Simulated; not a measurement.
# (LiCl)1(MgS)3 [001] superlattice, started as rocksalt type: phonon inputs changed, part 2 of 2

Which inputs matter for the phonons of (LiCl)1(MgS)3 [001] superlattice, started as rocksalt type, and which break the run?

DFT PBE, scalar-relativistic, plane waves, PAW.

So far. Step 2 (Zone-centre response): Before it was imposed, the acoustic sum rule was missed by 0.0014 eV/Å² and the charge sum rule by 0.012 e. Small misses are needed for a sound result but don't prove that mesh and cutoff are converged. The lowest optical mode is real, 102 cm⁻¹.

The structure was built from a prototype and need not be the compound's stable phase.

### 3. Test: looser force threshold

The change under test: looser force threshold. Small displacements give small forces, which a loose threshold can swamp. Against the base run the input also has finite displacements, to which this key belongs, in place of linear response, in the unit cell, no field response, no Raman tensors and a cap on SCF iterations.

Input file input.yaml:

```yaml
crystal:
  lattice:
    - [2.5993610495, 2.5993610495, 0.0]
    - [-2.5993610495, 2.5993610495, 0.0]
    - [0.0, 0.0, 10.5039034463]
  atoms:
    - { symbol: Cl, position: [0.5, 0.5, 0.0] }
    - { symbol: Li, position: [0.0, 0.0, 0.0] }
    - { symbol: Mg, position: [0.5, 0.5, 0.2552928592] }
    - { symbol: Mg, position: [0.0, 0.0, 0.5] }
    - { symbol: Mg, position: [0.5, 0.5, 0.7447071408] }
    - { symbol: S, position: [0.0, 0.0, 0.2481599491] }
    - { symbol: S, position: [0.5, 0.5, 0.5] }
    - { symbol: S, position: [0.0, 0.0, 0.7518400509] }
kpoints:
  mp_grid: { grid: [8, 8, 2] }
hamiltonian:
  xc: pbe
scf:
  occupations: { method: fixed }
  max_iter: 90
output:
  eigenvalues: true
phonons:
  method: fd
  supercell: [1, 1, 1]
  dr2_threshold: 0.0001
  amplitude: 0.002
```

Command:

```bash
$ dft run input.yaml --threads 4 --pin off --max-ram 14336MiB --backend cpu --events-out ev --progress --plain --runs-dir out
```

Numbers of over 12 decimals in the logs are rounded to 6 here.

The program printed:

```text
Warning: phonons.dr2_threshold = 1e-4 eV is looser than this run's default, which is 1e-7 eV or tighter. The error in the forces grows as the threshold's square root, so leave the key out unless less accurate forces are enough
[...]
Crystal: 8 atoms, lattice volume = 141.943 Å³
Basis set: ecut = 420 eV, 2811 PW (Γ), exchange–correlation on 50×50×144 points (8 copies of the dense FFT grid, shifted against one another)
Bands: 37, of which v1, the nominal top of the filled ones, is band 29 counted from 1 (28 counted from 0)
Symmetry: 16 space group operations
k-points: 30 of 128
[...]
SCF iter   1: F=—  HF=-9773.904724 eV  |F-HF|=—  |Δ(HF+E_count)|=         —  Δρ=8.82e-4  dr2=5.77e-3  ethr=1.77e-3  ⟨swp⟩=4.6  Hψ=3941  notcnv=0  defer=151
[...]
SCF iter   6: F=-9773.900462 eV  HF=-9773.900462 eV  |F-HF|=2.98e-9  |Δ(HF+E_count)|=   2.27e-7  Δρ=2.44e-6  dr2=9.06e-9  ethr=7.03e-10  ⟨swp⟩=11.4  Hψ=6362  notcnv=0
SCF 1 converged in 6 iterations: F = -9773.900462 eV  dr2 = 9.06e-9
[...]
Symmetry: 2 space group operations
k-points: 42 of 128 (time reversal used)
[...]
iter 1 solved again at ethr=6.14e-9 eV; its pass at ethr=3.10e-3 eV (dr2=3.56e-6 eV) is discarded
[...]
SCF iter   3: F=-9773.900460 eV  HF=-9773.900460 eV  |F-HF|=1.52e-8  |Δ(HF+E_count)|=   6.98e-8  Δρ=5.28e-6  dr2=6.22e-8  ethr=1.65e-9  ⟨swp⟩=4.0  Hψ=5511  notcnv=0
SCF 2 converged in 3 iterations: F = -9773.900460 eV  dr2 = 6.22e-8
[...]
SCF iter   3: F=-9773.900455 eV  HF=-9773.900455 eV  |F-HF|=4.38e-9  |Δ(HF+E_count)|=   6.77e-7  Δρ=6.35e-6  dr2=5.24e-8  ethr=5.32e-9  ⟨swp⟩=3.2  Hψ=5978  notcnv=0
SCF 3 converged in 3 iterations: F = -9773.900455 eV  dr2 = 5.24e-8
[...]
SCF iter   3: F=-9773.900457 eV  HF=-9773.900457 eV  |F-HF|=8.21e-9  |Δ(HF+E_count)|=   3.77e-8  Δρ=5.12e-6  dr2=2.97e-8  ethr=6.52e-10  ⟨swp⟩=3.0  Hψ=5419  notcnv=0
SCF 4 converged in 3 iterations: F = -9773.900457 eV  dr2 = 2.97e-8
[...]
SCF iter   3: F=-9773.900451 eV  HF=-9773.900451 eV  |F-HF|=1.43e-8  |Δ(HF+E_count)|=   3.15e-7  Δρ=7.00e-6  dr2=8.06e-8  ethr=3.11e-9  ⟨swp⟩=3.4  Hψ=5962  notcnv=0
SCF 5 converged in 3 iterations: F = -9773.900451 eV  dr2 = 8.06e-8
[...]
SCF iter   3: F=-9773.900453 eV  HF=-9773.900453 eV  |F-HF|=2.95e-8  |Δ(HF+E_count)|=   2.97e-7  Δρ=7.22e-6  dr2=1.03e-7  ethr=3.03e-9  ⟨swp⟩=3.7  Hψ=5967  notcnv=0
SCF 6 converged in 3 iterations: F = -9773.900453 eV  dr2 = 1.03e-7
[...]
SCF iter   3: F=-9773.900452 eV  HF=-9773.900452 eV  |F-HF|=4.68e-9  |Δ(HF+E_count)|=   1.83e-8  Δρ=2.56e-6  dr2=9.11e-9  ethr=1.09e-10  ⟨swp⟩=2.5  Hψ=4897  notcnv=0
SCF 7 converged in 3 iterations: F = -9773.900452 eV  dr2 = 9.11e-9
[...]
SCF iter   3: F=-9773.900455 eV  HF=-9773.900455 eV  |F-HF|=7.39e-9  |Δ(HF+E_count)|=   6.66e-7  Δρ=7.18e-6  dr2=6.73e-8  ethr=5.27e-9  ⟨swp⟩=3.3  Hψ=6373  notcnv=0
SCF 8 converged in 3 iterations: F = -9773.900455 eV  dr2 = 6.73e-8
[...]
SCF iter   3: F=-9773.900455 eV  HF=-9773.900455 eV  |F-HF|=5.97e-9  |Δ(HF+E_count)|=   1.93e-8  Δρ=2.40e-6  dr2=4.56e-9  ethr=7.55e-11  ⟨swp⟩=2.4  Hψ=5019  notcnv=0
SCF 9 converged in 3 iterations: F = -9773.900455 eV  dr2 = 4.56e-9
SCF converged after 6 iterations
Free energy (F): -9773.900462 eV
[...]
Internal energy: -9773.900462 eV  (E = F + TS)
E sigma→0 (E₀):  -9773.900462 eV
Fermi energy:    5.336606 eV
[...]
--- Forces (eV/Å), atoms counted from 1 ---
  atom   1  Cl    -0.00000000    -0.00000000     0.00000000
  atom   2  Li     0.00000000    -0.00000000     0.00000000
  atom   3  Mg    -0.00000000     0.00000000    -0.00010982
  atom   4  Mg     0.00000000     0.00000000     0.00000000
  atom   5  Mg    -0.00000000     0.00000000     0.00010982
  atom   6  S      0.00000000     0.00000000     0.00039127
  atom   7  S      0.00000000     0.00000000     0.00000000
  atom   8  S      0.00000000     0.00000000    -0.00039127
  max |Σ_I F_I| component: 2.07e-25 eV/Å
--- Band table (eV; the first three rows and the last of 30) ---
  k-point 0: bands = [... 25 lower, 4.7270, 5.2055, 5.3366, 5.3366, 8.6620, 9.3164, 10.1855, 10.3682, ... 4 higher]
  k-point 1: bands = [... 25 lower, 4.8571, 4.8571, 5.2517, 5.2517, 8.9781, 9.5809, 10.0132, 10.2675, ... 4 higher]
  k-point 2: bands = [... 25 lower, 4.7338, 4.7774, 5.1398, 5.3336, 9.1365, 9.8188, 10.6399, 10.8035, ... 4 higher]
  k-point 29: bands = [... 25 lower, 3.3230, 3.3890, 3.8552, 4.2490, 8.9629, 9.0724, 9.3306, 10.8478, ... 4 higher]
--- Phonons: 8 displaced members + reference (amplitude 0.002 Å, Σ member SCF iterations 24) ---
  symmetry images taken by strict's conditions (phonons.symmetry_images: auto; settled by no image being taken that strict refuses)
  ASR residual: 7.849e-2 → 0.000e0 eV/Å²; symmetrization residual: 3.304e-2 eV/Å²
  largest component of a force at the reference: 3.9e-4 eV/Å
[...]
density of states and harmonic sums: on the 17×17×6 q-mesh, interpolated from the force constants of a 1×1×1 supercell (no non-analytic term)
  largest difference from the sums on the solved wave vectors: F 4.15e-1 eV, S 6.74e-4 and C_V 2.58e-4 eV/K
  zero-point energy: 0.276203 eV/cell   skipped modes (ω ≤ 0): 3   left out of the sums: 7.21e-5 of the cell's modes: C_V's classical limit lies that fraction below 3 k_B per atom; for a crystal, a wire or a layer, F and S can be off by more, and a phonons.interpolated_qmesh denser along its periods is the remedy for the sampling
```

It took 28 s on 4 threads of Arm Neoverse V1, shared host; peak memory 0.54 GiB.

The run finished. A setting was moved off its sound value on purpose, so it serves as a test and not as the result.

The fault put into the input: a force threshold too loose for the displacement.

### 4. Test: listed wavevectors

The change under test: listed wavevectors. Wavevectors can be solved one by one, with no interpolation. Against the base run the input also has no field response and no Raman tensors.

input.yaml: that of step 3 with these lines changed.

```diff
@@ -20,3 +20,2 @@
   occupations: { method: fixed }
-  max_iter: 90
 output:
@@ -24,5 +23,3 @@
 phonons:
-  method: fd
-  supercell: [1, 1, 1]
-  dr2_threshold: 0.0001
-  amplitude: 0.002
+  method: dfpt
+  qpoints: [[0.5, 0, 0], [0.5, 0.5, 0], [0.25, 0, 0]]
```

The program printed:

```text
[...]
Crystal: 8 atoms, lattice volume = 141.943 Å³
Basis set: ecut = 420 eV, 2811 PW (Γ), exchange–correlation on 50×50×144 points (8 copies of the dense FFT grid, shifted against one another)
Bands: 37, of which v1, the nominal top of the filled ones, is band 29 counted from 1 (28 counted from 0)
Symmetry: 16 space group operations
k-points: 30 of 128
[...]
SCF iter   1: F=—  HF=-9773.905036 eV  |F-HF|=—  |Δ(HF+E_count)|=         —  Δρ=8.82e-4  dr2=5.78e-3  ethr=1.77e-3  ⟨swp⟩=4.6  Hψ=3941  notcnv=0  defer=151
[...]
SCF iter   9: F=-9773.900462 eV  HF=-9773.900462 eV  |F-HF|=1.82e-12  |Δ(HF+E_count)|=  1.64e-11  Δρ=2.97e-8  dr2=1.46e-12  ethr=1.00e-12  ⟨swp⟩=13.4  Hψ=6344  notcnv=0
SCF 1 converged in 9 iterations: F = -9773.900462 eV  dr2 = 1.46e-12
[...]
NSCF: frozen V_eff on 30 k-points
[...]
DFPT response loops at q = (0, 0, 0) (fractional): preconditioner auto → Resta (q_TF=auto, 2.350 Å⁻¹)  ε∞=4.6 (no band partly filled); β = 1.00, the filter's whole step (`scf.mixing.beta` (0.50) is not read by the response loops at its default; to damp them type it under 1.00, their step now; it binds the ground state too); Broyden in place of MSR1
[...]
SCF converged after 9 iterations
Free energy (F): -9773.900462 eV
[...]
Internal energy: -9773.900462 eV  (E = F + TS)
E sigma→0 (E₀):  -9773.900462 eV
Fermi energy:    5.336631 eV
[...]
--- Band table (eV; the first three rows and the last of 30) ---
  k-point 0: bands = [... 25 lower, 4.7270, 5.2055, 5.3366, 5.3366, 8.6620, 9.3164, 10.1855, 10.3682, ... 4 higher]
  k-point 1: bands = [... 25 lower, 4.8572, 4.8572, 5.2517, 5.2517, 8.9781, 9.5809, 10.0133, 10.2676, ... 4 higher]
  k-point 2: bands = [... 25 lower, 4.7338, 4.7775, 5.1398, 5.3336, 9.1365, 9.8188, 10.6399, 10.8035, ... 4 higher]
  k-point 29: bands = [... 25 lower, 3.3231, 3.3890, 3.8552, 4.2490, 8.9629, 9.0724, 9.3307, 10.8478, ... 4 higher]
--- Phonons (Γ-DFPT): 12 representative perturbations + reference (Σ response iterations 37) ---
  ASR residual: 1.386e-3 → 0.000e0 eV/Å²; symmetrization residual: 2.431e-6 eV/Å²
[...]
non-analytic LO–TO correction: not included (Born effective charges unavailable; polar crystals: no LO–TO splitting at Γ)
--- Phonons (arbitrary-q DFPT): 3 explicit q-points ---
  q = [0.5, 0, 0] (12 solved perturbations in 708 linear systems a pass and spin channel, the states on 68 of 128 k-point pairs; hermiticity 2.82e-7, symmetrization 2.90e-13): 107.62 126.91 131.31 152.71 156.37 165.91 167.49 178.67 185.86 188.39 190.17 192.80 195.26 198.99 205.47 229.66 242.38 256.62 274.84 298.75 314.74 326.97 360.47 365.34
[...]
sum rule: each row above includes the acoustic sum rule's correction from the zone centre's row sums; it moved no ω² by more than (7.37 cm⁻¹)²
```

The job ended after 6.7 min (4 threads; peak memory 1.7 GiB; 26 min of CPU time).

This step gave:

```
sum-rule residual before enforcement : 0.001386 eV/Å²
```

Frequencies (cm⁻¹) solved at each listed wavevector; negative means imaginary. Points related by symmetry give equal rows. Frequencies by wavevector, by row:

| q in reciprocal lattice units | mode 1 | mode 2 | mode 3 | mode 4 | mode 22 | mode 23 | mode 24 |
| --- | --- | --- | --- | --- | --- | --- | --- |
| 0.5 0 0 | 107.6 | 126.9 | 131.3 | 152.7 | 327 | 360.5 | 365.3 |
| 0.5 0.5 0 | 118.8 | 126.4 | 126.4 | 131.4 | 281.9 | 297.9 | 297.9 |
| 0.25 0 0 | 84.2 | 89.9 | 119.1 | 121 | 337.9 | 355.3 | 379.8 |

Without the LO-TO term. Patterns of degenerate modes are one choice out of their space. The modes at Γ (shares of kinetic energy by element, %):

| mode | frequency (cm⁻¹) | symmetry | Cl % | Li % | Mg % | S % |
| --- | --- | --- | --- | --- | --- | --- |
| 1 | 0.0 | acoustic | 17 | 3 | 34 | 45 |
| 2 | 0.0 | acoustic | 17 | 3 | 34 | 45 |
| 3 | 0.0 | acoustic | 17 | 3 | 34 | 45 |
| 4 | 101.8 | Eg | 0 | 0 | 54 | 46 |
| 5 | 101.8 | Eg | 0 | 0 | 54 | 46 |
| 6 | 106.1 | Eu | 62 | 6 | 16 | 16 |
| 7 | 106.1 | Eu | 62 | 6 | 16 | 16 |
| 8 | 127.8 | Eu | 10 | 1 | 54 | 35 |
| 9 | 127.8 | Eu | 10 | 1 | 54 | 35 |
| 10 | 153.8 | A2u | 55 | 1 | 36 | 8 |
| 11 | 173.8 | Eu | 10 | 89 | 0 | 0 |
| 12 | 173.8 | Eu | 10 | 89 | 0 | 0 |
| 13 | 184.0 | A1g | 0 | 0 | 42 | 58 |
| 14 | 184.1 | A2u | 9 | 3 | 70 | 18 |
| 15 | 221.7 | A2u | 2 | 55 | 11 | 32 |
| 16 | 238.4 | Eu | 1 | 0 | 53 | 46 |
| 17 | 238.4 | Eu | 1 | 0 | 53 | 46 |
| 18 | 244.3 | Eg | 0 | 0 | 46 | 54 |
| 19 | 244.3 | Eg | 0 | 0 | 46 | 54 |
| 20 | 259.0 | Eu | 0 | 0 | 42 | 57 |
| 21 | 259.0 | Eu | 0 | 0 | 42 | 57 |
| 22 | 266.5 | A2u | 12 | 7 | 29 | 52 |
| 23 | 290.8 | A1g | 0 | 0 | 58 | 42 |
| 24 | 322.3 | A2u | 5 | 30 | 20 | 45 |

Solved one by one, the lowest modes are 107.6 cm⁻¹ at q = (0.5, 0, 0), 118.8 cm⁻¹ at q = (0.5, 0.5, 0) and 84.2 cm⁻¹ at q = (0.25, 0, 0).

### 5. Outcome

```
highest optical mode at the zone centre (no LO-TO term), base               : 322 cm⁻¹
lowest optical zone-centre mode, base                                       : 102 cm⁻¹
highest optical mode at the zone centre (no LO-TO term), listed wavevectors : 322 cm⁻¹
lowest optical zone-centre mode, listed wavevectors                         : 102 cm⁻¹
```

What this shows: With finite displacements and looser force threshold in place of linear response, the modes at Γ move by up to 3.1 cm⁻¹, and the result is not to be trusted. Solved one by one, the lowest modes are 107.6 cm⁻¹ at q = (0.5, 0, 0), 118.8 cm⁻¹ at q = (0.5, 0.5, 0) and 84.2 cm⁻¹ at q = (0.25, 0, 0). With the field response the log warns that the k mesh is coarse for the force constants too, so the frequencies may not be converged. The starting cell was built on a prototype and not taken from a measurement, so the phase need not exist. These are harmonic frequencies at zero temperature: anharmonic shifts, linewidths and thermal expansion are left out.

[Logs are printed without paths, hosts, clocks, repeated set-up lines and the standing remarks that a program may print on its own settings, such as how far it seeks lower states.]

[Hosts, paths, dates, database ids (printed as entryN), source tags and the programs' standing remarks are cut or masked in the printed files.]
